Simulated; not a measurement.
Records of electronic-structure calculations.

```json
{"subject": "Work function of Ru(0001): what the settings cost and change", "lattice_ang": [[2.7, 0.0, 0.0], [1.35, 2.3383, 0.0], [0.0, 0.0, 30.8304]], "atoms": [["Ru", 0.0, 0.0, 0.2919], ["Ru", 0.6667, 0.6667, 0.3613], ["Ru", 0.0, 0.0, 0.4306], ["Ru", 0.6667, 0.6667, 0.5], ["Ru", 0.0, 0.0, 0.5694], ["Ru", 0.6667, 0.6667, 0.6387], ["Ru", 0.0, 0.0, 0.7081]], "method": "plane-wave DFT, PBE, built-in PAW", "program": "unnamed code", "settings_of_one_run": "metal Ru, face 0001, setting cutoff 200 eV", "cost": "13 runs, 11 min in all on 2 threads of Arm Neoverse N1, shared host (the runs of this entry)", "notes": "The program’s warnings: cutoff below recommended, vacuum density over bound and xc potential rough in thin density. Against the finest mesh, 26 points along a, the coarser ones are off by -0.40 (3), -0.04 (6) and +0.02 (11) eV. The program marks the value as in doubt in “cutoff 200 eV”. The ladder’s slabs use the tabulated experimental lattice constant (two decimals; a low-temperature value for the alkali metals).", "results": {"work_function_cutoff_200_ev": "5.689 eV", "work_function_cutoff_420_ev": "5.067 eV", "work_function_cutoff_600_ev": "5.066 eV", "work_function_mesh_3x3": "4.668 eV"}}
```

```json
{"subject": "Work function of Ti(0001): what the settings cost and change", "lattice_ang": [[2.95, 0.0, 0.0], [1.475, 2.5548, 0.0], [0.0, 0.0, 32.0538]], "atoms": [["Ti", 0.0, 0.0, 0.2808], ["Ti", 0.6667, 0.6667, 0.3539], ["Ti", 0.0, 0.0, 0.4269], ["Ti", 0.6667, 0.6667, 0.5], ["Ti", 0.0, 0.0, 0.5731], ["Ti", 0.6667, 0.6667, 0.6461], ["Ti", 0.0, 0.0, 0.7192]], "method": "plane-wave DFT, PBE, built-in PAW", "program": "unnamed code", "settings_of_one_run": "metal Ti, face 0001, setting cutoff 200 eV", "cost": "12 runs, 9.6 min in all on 2 threads of Arm Neoverse N1, shared host (the runs of this entry)", "notes": "The program’s warnings: cutoff below recommended, model core unresolved on the dense grid and vacuum density over bound. Against the finest mesh, 24 points along a, the coarser ones are off by +0.05 (3), +0.01 (5) and +0.00 (11) eV. The program marks the value as in doubt in “cutoff 200 eV”. The ladder’s slabs use the tabulated experimental lattice constant (two decimals; a low-temperature value for the alkali metals).", "results": {"work_function_cutoff_200_ev": "4.594 eV", "work_function_cutoff_420_ev": "4.409 eV", "work_function_cutoff_600_ev": "4.409 eV", "work_function_fermi_dirac_smearing_0p3_ev": "4.341 eV"}}
```

[Logs are printed without paths, hosts, clocks, repeated set-up lines and the standing remarks that a program may print on its own settings, such as how far it seeks lower states.]

[Hosts, paths, dates, database ids (printed as entryN), source tags and the programs' standing remarks are cut or masked in the printed files.]

[Maps of the electrostatic potential energy from the program leave out the sawtooth potential of an applied field or a dipole correction, so their vacuum need not be flat; planar profiles and work functions include it.]
